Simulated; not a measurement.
# W2NOS MXene bilayer (like faces together) in a perpendicular field, part 3 of 4

What dipole does a perpendicular field induce in the W2NOS MXene bilayer (like faces together)? A positive field points along +c.

Plane-wave DFT, PBE-D4, built-in PAW.

So far. Step 7 (Single point, field 0.25 V/Å): The dipole is 0.164 e·Å.

## 8. Atoms held, field -0.25 V/Å

input.yaml reads:

```yaml
crystal:
  lattice:
    - [2.9241894046, 0.0, 0.0]
    - [-1.4620947023, 2.5324223099, 0.0]
    - [0.0, 0.0, 31.9421432178]
  atoms:
    - { symbol: S, position: [0.3333333333, 0.6666666667, 0.2817594279] }
    - { symbol: W, position: [0.6666666667, 0.3333333333, 0.3341167748] }
    - { symbol: "N", position: [0.0, 0.0, 0.3822938608] }
    - { symbol: W, position: [0.3333333333, 0.6666666667, 0.4240968951] }
    - { symbol: O, position: [0.6666666667, 0.3333333333, 0.4613583303] }
    - { symbol: S, position: [0.6666666667, 0.3333333333, 0.7182405721] }
    - { symbol: W, position: [0.0, 0.0, 0.6658821052] }
    - { symbol: "N", position: [0.3333333333, 0.6666666667, 0.6177171688] }
    - { symbol: W, position: [0.6666666667, 0.3333333333, 0.5759197976] }
    - { symbol: O, position: [0.0, 0.0, 0.5386686196] }
kpoints:
  mp_grid: { grid: [18, 18, 1] }
  band_path:
    path: [[0, 0, 0], [0.5, 0, 0], [0.33333333, 0.33333333, 0], [0, 0, 0]]
    npoints: 16
hamiltonian:
  xc: pbe
  dispersion: d4
scf:
  occupations: { method: fermi_dirac, width: 0.05 }
  convergence: { dr2_threshold: 1.0e-10 }
efield:
  axis: 3
  dipole_correction: true
  ramp_position: 0.9609
  ramp_width: 0.0783
  amplitude: -0.25
output:
  dos: { projected: true, e_range: [-6, 5] }
  bader: true
  write_potential: true
  write_density: true
  volumetric_format: npy
  elf: true
```

Launch:

```bash
$ dft run input.yaml --threads 4 --pin off --max-ram 12288MiB --backend cpu --events-out ev --progress --plain --runs-dir out
```

Numbers of over 12 decimals in the logs are rounded to 6 here.

What it wrote:

```text
[...]
Crystal: 10 atoms, lattice volume = 236.541 Å³
Basis set: ecut = 420 eV, 4559 PW (Γ)
Bands: 55, of which v1, the nominal top of the filled ones, is band 45 counted from 1 (44 counted from 0)
Symmetry: 6 space group operations
[...]
k-points: 37 of 324 (time reversal used)
[...]
--- Bader charges: 10 sites ---
  site symbol  charge [e]  shift [e]
     0      S     -0.6162     0.0028
     1      W      1.3280     0.0042
     2      N     -1.6016     0.0027
     3      W      1.9759     0.0014
     4      O     -1.0767     0.0001
     5      S     -0.6356     0.0028
     6      W      1.3272     0.0042
     7      N     -1.6018     0.0027
     8      W      1.9771     0.0014
     9      O     -1.0763     0.0001
  estimated error of the sums over rays = 5.4e-4 e
[key lines of the parts left out:]
SCF converged after 12 iterations
Free energy (F): -45250.260035 eV
Fermi energy:    6.254926 eV
Dipole field:    D = -0.125720 V/Å  (p = -0.164342 e·Å, saw-weighted, corrected)
```

The job ended after 39 s (4 threads of Intel Xeon Platinum 8375C at 2.90GHz (Ice Lake), shared host; peak memory 0.98 GiB; 2.6 min of CPU time).

The dipole is -0.164 e·Å.

## 9. Response, atoms held

This step: plane-wave DFT, PBE-D4, built-in PAW; response to a field along the normal, atoms held.

The dipoles give the slope, and the difference of two potentials shows where the field is screened.

Numbers from this step:

```
equivalent conductor thickness p/(ε₀AE) : 16.06 Å
distance between the outer atoms        : 13.94 Å
```

Table of dipole of the cell by applied field:

```
applied field (V/Å)  dipole of the cell (e·Å)
             -0.250                    -0.164
             -0.030                   -0.0197
              0.000                    3.9e-5
              0.030                    0.0197
              0.150                    0.0986
              0.250                     0.164
```

Local field over the applied field, running mean. From the potentials at -0.03 and 0.03 V/Å; running mean over 2.5 Å. The local field over applied field by z:

```
z (Å)  local field over applied field
    5                           0.996
    6                           0.967
    7                           0.805
    8                           0.469
    9                           0.154
   10                          0.0346
   11                          0.0178
   12                        -0.00401
   13                         -7.6e-5
   14                         -2.7e-4
   15                          1.8e-4
   16                          4.0e-4
   17                          2.3e-4
   18                         -2.6e-4
   19                         -8.0e-5
   20                        -0.00339
   21                          0.0180
   22                          0.0380
   23                           0.167
   24                           0.490
   25                           0.821
   26                           0.971
   27                           0.997
```

The induced electron density oscillates, so the rows of the table below give means over windows of 1 Å about each position, cut where the curve ends. Its maxima inside the range that stand out by 2 % of the span (Å: e/Å³ per V/Å): 8.0: 0.00367, 9.2: 0.00129, 10.6: 0.00135, 20.7: 3.2e-4, 22.0: 0.00112, 23.2: -9.5e-4. Its minima: 8.7: 9.5e-4, 9.9: -0.00112, 11.2: -3.2e-4, 21.3: -0.00135, 22.8: -0.00129, 24.0: -0.00367.

Electrons, planar mean, per unit field. Induced electron density against z; means over each step:

z (Å), induced electron density (e/Å³ per V/Å) and a bar from the least value:
```
        5    0.00002 ###############
        6    0.00018 ################
        7    0.00124 #####################
        8    0.00306 ##############################
        9    0.00107 ####################
       10   -0.00042 #############
       11    0.00040 #################
       12   -0.00003 ###############
       13    0.00001 ###############
       14    0.00000 ###############
       15   -0.00001 ###############
       16    0.00000 ###############
       17    0.00001 ###############
       18    0.00000 ###############
       19   -0.00001 ###############
       20    0.00004 ###############
       21   -0.00045 #############
       22    0.00044 #################
       23   -0.00115 #########
       24   -0.00310 
       25   -0.00112 ##########
       26   -0.00016 ##############
       27   -0.00002 ###############
```

By hand: between -0.03 and 0.03 V/Å the dipole changes by 0.03944 e·Å, a slope of 0.6574 e·Å²/V. A perfect conductor of thickness t has p = ε₀AEt, so t = 180.95 × 0.6574 / 7.405 = 16.06 Å (e/ε₀ = 180.95 V·Å, A in Å²).

The induced dipole is that of a conductor 16.06 Å thick.

## 10. Relaxing in the field, field 0.1 V/Å

This step: plane-wave DFT, PBE-D4, built-in PAW.

Now the atoms may follow the field. A weak field makes forces of meV/Å to tens of meV/Å, so the force tolerance is set well below the usual one.

Edit input.yaml of step 8 so:

```diff
@@ -17,6 +17,3 @@
 kpoints:
-  mp_grid: { grid: [18, 18, 1] }
-  band_path:
-    path: [[0, 0, 0], [0.5, 0, 0], [0.33333333, 0.33333333, 0], [0, 0, 0]]
-    npoints: 16
+  mp_grid: { grid: [12, 12, 1] }
 hamiltonian:
@@ -32,6 +29,7 @@
   ramp_width: 0.0783
-  amplitude: -0.25
+  amplitude: 0.1
+relax:
+  f_tol: 0.001
+  max_steps: 60
 output:
-  dos: { projected: true, e_range: [-6, 5] }
-  bader: true
   write_potential: true
@@ -39,2 +37 @@
   volumetric_format: npy
-  elf: true
```

What it wrote:

```text
[...]
Crystal: 10 atoms, lattice volume = 236.541 Å³
Basis set: ecut = 420 eV, 4559 PW (Γ), exchange–correlation on 40×40×432 points (8 copies of the dense FFT grid, shifted against one another)
Bands: 55, of which v1, the nominal top of the filled ones, is band 45 counted from 1 (44 counted from 0)
Symmetry: 6 space group operations
[...]
k-points: 19 of 144 (time reversal used)
[...]
SCF iter   1: F=—  HF=-45256.557302 eV  |F-HF|=—  |Δ(HF+E_count)|=         —  Δρ=9.60e-2  dr2=2.61e1  ethr=3.10e-3  p=0.067 e·Å  D=5.10e-2 V/Å  ΔV_dip=-1.63 eV  dr2_dipole=7.23e-4  V_vac-E_F(+/−)=6.90/5.66 eV  ⟨swp⟩=9.1  Hψ=5430  notcnv=0  defer=1
[...]
SCF iter  13: F=-45250.262385 eV  HF=-45250.262385 eV  |F-HF|=1.31e-10  |Δ(HF+E_count)|=  6.91e-10  Δρ=4.55e-8  dr2=2.25e-12  ethr=1.00e-12  p=0.066 e·Å  D=5.03e-2 V/Å  ΔV_dip=-1.61 eV  dr2_dipole=2.43e-14  V_vac-E_F(+/−)=5.52/4.25 eV  ⟨swp⟩=8.6  Hψ=6171  notcnv=0
SCF 1 converged in 13 iterations: F = -45250.262385 eV  dr2 = 2.25e-12
[...]
relax step   1: F+E_penalty+E_count = -45250.26238491 eV  Δ(F+E_penalty+E_count) = +0.000e0 eV  max|allowed force component| = 6.632e-3 eV/Å  Δτ_max = 0.0000 Å  (13 SCF iters, accepted)
[...]
SCF iter   7: F=-45250.262387 eV  HF=-45250.262387 eV  |F-HF|=2.04e-10  |Δ(HF+E_count)|=  3.64e-10  Δρ=8.63e-8  dr2=2.66e-11  ethr=1.00e-12  p=0.066 e·Å  D=5.03e-2 V/Å  ΔV_dip=-1.61 eV  dr2_dipole=1.73e-12  V_vac-E_F(+/−)=5.52/4.25 eV  ⟨swp⟩=9.4  Hψ=6625  notcnv=0
SCF 2 converged in 7 iterations: F = -45250.262387 eV  dr2 = 2.66e-11
[...]
relax step   2: F+E_penalty+E_count = -45250.26238727 eV  Δ(F+E_penalty+E_count) = -2.354e-6 eV  max|allowed force component| = 1.201e-3 eV/Å  Δτ_max = 0.0012 Å  (7 SCF iters, accepted)
SCF iter   1: F=—  HF=-45250.262010 eV  |F-HF|=—  |Δ(HF+E_count)|=         —  Δρ=4.16e-5  dr2=2.67e-6  ethr=6.29e-8  p=0.066 e·Å  D=5.03e-2 V/Å  ΔV_dip=-1.61 eV  dr2_dipole=4.08e-8  V_vac-E_F(+/−)=5.52/4.25 eV  ⟨swp⟩=2.1  Hψ=1931  notcnv=0  defer=35
[...]
SCF iter   6: F=-45250.262387 eV  HF=-45250.262387 eV  |F-HF|=0.00e0  |Δ(HF+E_count)|=  3.93e-10  Δρ=9.28e-8  dr2=2.57e-11  ethr=1.00e-12  p=0.066 e·Å  D=5.03e-2 V/Å  ΔV_dip=-1.61 eV  dr2_dipole=3.56e-12  V_vac-E_F(+/−)=5.52/4.25 eV  ⟨swp⟩=9.1  Hψ=7021  notcnv=0
SCF 3 converged in 6 iterations: F = -45250.262387 eV  dr2 = 2.57e-11
relax step   3: F+E_penalty+E_count = -45250.26238746 eV  Δ(F+E_penalty+E_count) = -1.906e-7 eV  max|allowed force component| = 3.540e-4 eV/Å  Δτ_max = 0.0004 Å  (6 SCF iters, accepted)
[...]
the band table was solved once a step of the walk had ended and its energy, with any forces and stress, was formed, with the checks that follow a solve (5858 applications of the Hamiltonian). They found nothing against the state; the energy, forces and stress were not computed again (output.eigenvalues in the input reference)
[...]
SCF converged after 6 iterations
Free energy (F): -45250.262387 eV
[...]
Internal energy: -45250.230024 eV  (E = F + TS)
E sigma→0 (E₀):  -45250.246206 eV
Entropy (-TS):   -0.032364 eV (-3.236 meV/atom)
Fermi energy:    6.199138 eV
Dipole field:    D = 0.050295 V/Å  (p = 0.065746 e·Å, saw-weighted, corrected)
Work function:   not extracted (applied field tilts the vacuum); planar V_es + V_field profile in the machine report
[...]
--- Forces (eV/Å), atoms counted from 1 ---
  atom   1  S      0.00000000     0.00000000    -0.00006010
  atom   2  W     -0.00000000    -0.00000000    -0.00003247
  atom   3  N      0.00000000    -0.00000000     0.00035389
  atom   4  W      0.00000000     0.00000000     0.00000007
  atom   5  O     -0.00000000     0.00000000    -0.00030198
  atom   6  S     -0.00000000     0.00000000    -0.00015097
  atom   7  W      0.00000000    -0.00000000    -0.00008283
  atom   8  N      0.00000000     0.00000000     0.00035044
  atom   9  W      0.00000000     0.00000000    -0.00004188
  atom  10  O     -0.00000000     0.00000000    -0.00003566
  max |Σ_I F_I| component: 1.50e-6 eV/Å
--- Band table (eV; the first three rows and the last of 19) ---
  k-point 0: bands = [... 41 lower, 4.5028, 5.6158, 5.6158, 5.6196, 5.6196, 6.3646, 6.3646, 6.3709, ... 6 higher]
  k-point 1: bands = [... 41 lower, 4.3604, 5.6184, 5.6281, 5.8890, 5.9018, 6.1896, 6.2313, 6.4357, ... 6 higher]
  k-point 2: bands = [... 41 lower, 4.2478, 5.3291, 5.4652, 5.9526, 5.9654, 6.0757, 6.0901, 6.9471, ... 6 higher]
  k-point 18: bands = [... 41 lower, 5.8040, 6.2231, 6.2292, 7.0466, 7.0536, 7.0862, 7.1090, 7.2125, ... 6 higher]
--- Relaxed structure (3 steps of the walk, 3 accepted, 0 SCFs on fresh bases) ---
  F+E_penalty+E_count = -45250.26238746 eV   max|allowed force component| = 3.540e-4 eV/Å
  atoms:
    - { symbol: S, position: [0.333333, 0.666667, 0.281741] }
    - { symbol: W, position: [0.666667, 0.333333, 0.334091] }
    - { symbol: N, position: [-1.7771401907119505e-17, -2.220446049258391e-17, 0.382274] }
    - { symbol: W, position: [0.333333, 0.666667, 0.424084] }
    - { symbol: O, position: [0.666667, 0.333333, 0.461344] }
    - { symbol: S, position: [0.666667, 0.333333, 0.718262] }
    - { symbol: W, position: [-1.77586048951205e-17, -2.220446049258391e-17, 0.665894] }
    - { symbol: N, position: [0.333333, 0.666667, 0.617734] }
    - { symbol: W, position: [0.666667, 0.333333, 0.575942] }
    - { symbol: O, position: [-1.775589553416177e-17, -2.220446049258391e-17, 0.538688] }
```

Wall time 14 s (4 threads); peak memory 0.74 GiB; 53 s of CPU time.

Hardly anything moved in the relaxation; the energy changed by under 0.2 meV an atom.

Numbers from this step:

* energy at zero smearing: -45250.2462 eV
* dipole along the normal: 0.06575 e·Å

The relaxation took 3 steps and lowered the energy by 2.5e-6 eV; the largest force on the free atoms ends at 3.5e-4 eV/Å.

The dipole is 0.0657 e·Å.

## 11. Field on, atoms free, field -0.1 V/Å

The opposite sign, again from the field-free geometry; the difference of the two cancels what relaxes without a field.

Edit input.yaml of step 10 so:

```diff
@@ -29,3 +29,3 @@
   ramp_width: 0.0783
-  amplitude: 0.1
+  amplitude: -0.1
 relax:
```

What it wrote:

```text
[...]
Crystal: 10 atoms, lattice volume = 236.541 Å³
Basis set: ecut = 420 eV, 4559 PW (Γ), exchange–correlation on 40×40×432 points (8 copies of the dense FFT grid, shifted against one another)
Bands: 55, of which v1, the nominal top of the filled ones, is band 45 counted from 1 (44 counted from 0)
Symmetry: 6 space group operations
[...]
- { symbol: W, position: [0.333333, 0.666667, 0.424074] }
    - { symbol: O, position: [0.666667, 0.333333, 0.461339] }
    - { symbol: S, position: [0.666667, 0.333333, 0.718260] }
    - { symbol: W, position: [-1.77527934044797e-17, -2.2204460492583904e-17, 0.665909] }
    - { symbol: N, position: [0.333333, 0.666667, 0.617737] }
    - { symbol: W, position: [0.666667, 0.333333, 0.575934] }
    - { symbol: O, position: [-1.7757331461358144e-17, -2.220446049258391e-17, 0.538684] }
[key lines of the parts left out:]
SCF converged after 6 iterations
Free energy (F): -45250.262381 eV
Fermi energy:    6.199283 eV
Dipole field:    D = -0.050242 V/Å  (p = -0.065677 e·Å, saw-weighted, corrected)
```

It took 14 s on 4 threads; peak memory 0.73 GiB.

No atom moved by 0.005 Å in the relaxation.

This step gave:

- dipole along the normal: -0.06568 e·Å

The relaxation took 3 steps and lowered the energy by 2.6e-6 eV; the largest force on the free atoms ends at 3.6e-4 eV/Å.

The dipole is -0.0657 e·Å.

## 12. Response, atoms relaxed

This step: plane-wave DFT, PBE-D4, built-in PAW; response to a field along the normal, atoms relaxed.

The same analysis on the two relaxed runs holds the ionic part too; their mesh is coarser, so small differences from the held value can come from that.

Dipole of the cell against applied field:

```
applied field (V/Å)  dipole of the cell (e·Å)
            -0.1000                   -0.0657
             0.1000                    0.0657
```

Local field over the applied field, running mean. From the potentials at -0.1 and 0.1 V/Å; running mean over 2.5 Å. Table of local field over applied field by z:

```
z (Å)  local field over applied field
    5                           0.996
    6                           0.967
    7                           0.807
    8                           0.463
    9                           0.132
   10                          0.0564
   11                          0.0462
   12                         0.00361
   13                         -0.0243
   14                         -0.0244
   15                          0.0134
   16                          0.0191
   17                          0.0104
   18                         -0.0218
   19                         -0.0252
   20                         0.00734
   21                          0.0435
   22                          0.0611
   23                           0.142
   24                           0.485
   25                           0.822
   26                           0.971
   27                           0.997
```

The induced electron density oscillates, so the rows of the table below give means over windows of 1 Å about each position, cut where the curve ends. Its maxima inside the range that stand out by 2 % of the span (Å: e/Å³ per V/Å): 8.0: 0.00345, 9.2: 0.00165, 10.2: 0.00388, 12.0: -4.3e-4, 14.0: 0.00252, 15.1: 0.00129, 17.4: -8.8e-5, 18.9: 0.00288, 20.7: 0.00475, 22.3: -0.00105, 23.2: -9.3e-4. Its minima: 8.7: 9.0e-4, 9.6: 0.00108, 11.2: -0.00440, 13.0: -0.00322, 14.5: -2.9e-5, 16.9: -9.5e-4, 17.9: -0.00223, 20.0: 3.0e-4, 21.7: -0.00421, 22.8: -0.00170, 24.0: -0.00353.

Electrons, planar mean, per unit field. The induced electron density by z; means over each step:

z (Å), induced electron density (e/Å³ per V/Å) and a bar from the least value:
```
        5    0.00002 ###############
        6    0.00018 ################
        7    0.00123 ######################
        8    0.00285 ##############################
        9    0.00133 ######################
       10    0.00242 ############################
       11   -0.00175 ######
       12   -0.00084 ###########
       13   -0.00201 #####
       14    0.00120 ######################
       15    0.00071 ###################
       16    0.00001 ###############
       17   -0.00054 #############
       18   -0.00105 ##########
       19    0.00189 #########################
       20    0.00090 ####################
       21    0.00157 #######################
       22   -0.00247 ###
       23   -0.00138 ########
       24   -0.00297 
       25   -0.00112 ##########
       26   -0.00016 ##############
       27   -0.00002 ###############
```

The induced dipole is that of a conductor 16.06 Å thick.

[end of part 3 of 4]

[Logs are printed without paths, hosts, clocks, repeated set-up lines and the standing remarks that a program may print on its own settings, such as how far it seeks lower states.]

[Hosts, paths, dates, database ids (printed as entryN), source tags and the programs' standing remarks are cut or masked in the printed files.]

[Maps of the electrostatic potential energy from the program leave out the sawtooth potential of an applied field or a dipole correction, so their vacuum need not be flat; planar profiles and work functions include it.]
